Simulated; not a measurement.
# Calculated records

SnTe (puckered monolayer (GeS type)): spin-orbit coupling beyond the local functionals. The cell holds 4 atoms: 2 Sn and 2 Te. Cell: a = 4.560 Å, b = 4.560 Å, c = 29.417 Å, α = 90.0°, β = 90.0°, γ = 90.0°. Vacuum lies along c. The calculation used DFT, HSE06 with spin-orbit coupling, plane waves, PAW (and 1 further level or step), with cutoff 420 eV, 4×4×1 k-mesh, smearing width 0.02 eV, default PAW in one of its runs. The HSE06 is 1.03 eV and the HSE06+SOC is 0.88 eV. It took 2 runs, 2.4 min in all on 1 × NVIDIA H100 80GB HBM3 (shared by 6 runs) with 3 threads of AMD EPYC 7R13 (Zen 3), shared host (the runs of this entry). Spin-orbit coupling changes the gap by −0.15 eV and the least direct gap by −0.15 eV. Against experiment, by HSE06+SOC: the gap of 0.88 eV lies −0.79 eV from the measured 1.67 eV (electronic, 1.8 K, on graphene on 6H-SiC(0001), 2021). The computed sheet is free-standing; a substrate or cover screens it further and lowers both gap and binding, while the exciton line moves little. The program's warnings: device shed. The structure was relaxed with PBE. The lattice is static and excitons are left out.

```xyz
4
Lattice="4.5598 0.0000 0.0000 0.0000 4.5600 0.0000 0.0000 0.0000 29.4168" Properties=species:S:1:pos:R:3
Sn    0.2520    0.0000   10.8337
Te    2.4839    2.2800   11.0799
Sn    2.5319    2.2800    8.1663
Te    0.2040    0.0000    7.9201
```

[Paths, hosts, dates, memory and timing lines, banners, echoed tables and standing remarks are left out of the program output.]

[Logs are printed without paths, hosts, clocks, repeated set-up lines and the standing remarks that a program may print on its own settings, such as how far it seeks lower states.]

[Runs of the session that timed out or met a known fault of the program may be left out.]

[Cells called generated may have been cut or substituted from an entry of the Crystallography Open Database or the Materials Project.]

[Hosts, paths, dates, database ids (printed as entryN), source tags and the programs' standing remarks are cut or masked in the printed files.]
